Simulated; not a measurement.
Consider RhS2 (1T sheet).

The cell holds 3 atoms: 1 Rh and 2 S. Cell: a = 3.456 Å, b = 3.456 Å, c = 29.617 Å, α = 90.0°, β = 90.0°, γ = 120.0°. Vacuum lies along c.

```xyz
3
Lattice="0.0000 2.4438 2.4438 2.4438 -2.4438 0.0000 17.0995 17.0995 -17.0995" Properties=species:S:1:pos:R:3
Rh    5.4584    5.4584   -5.4584
S     7.7803    5.3366   -5.3366
S     5.5803    5.5803   -3.1365
```

The structure was relaxed with LDA. The structure was generated from a model, not taken from a measurement. The runs that relaxed it are not among those shown. The program's search for lower electronic states was switched off, so nothing shows that the state found is the lowest. PAW set soft_2, made with PBE.

A constrained-RPA run (non-magnetic LDA; Rh t2g + anion p, bands v9 to v1, 6×6×1 mesh, medium accuracy) builds 9 functions on bands 6.4 eV wide, with 17.0 electrons in the window. The bare on-site interaction is 15.9 eV and the bare J 0.63 eV.

**Question.** Estimate U, U′ and J.

On the Rh t2g shell, U = 3.82 eV (24 % of the bare value), U′ = 2.89 eV, J = 0.45 eV.

The parent state is non-magnetic and the interaction static (zero frequency); U depends on the window and the orbitals, so it belongs to this model alone. A window that holds the anion p bands defines a model with explicit ligands; its U belongs to that model and is not the U of DFT+U.

The run (SCF and constrained RPA, LDA, RhS2, 3 atoms, k-mesh 12×12×1, cutoff 420 eV, screening k-mesh 6×6×1) took 2 min on 8 threads of Arm Neoverse V2, shared host.

[Paths, hosts, dates, memory and timing lines, banners, echoed tables and standing remarks are left out of the program output.]

[Logs are printed without paths, hosts, clocks, repeated set-up lines and the standing remarks that a program may print on its own settings, such as how far it seeks lower states.]

[Runs of the session that timed out or met a known fault of the program may be left out.]

[Hosts, paths, dates, database ids (printed as entryN), source tags and the programs' standing remarks are cut or masked in the printed files.]
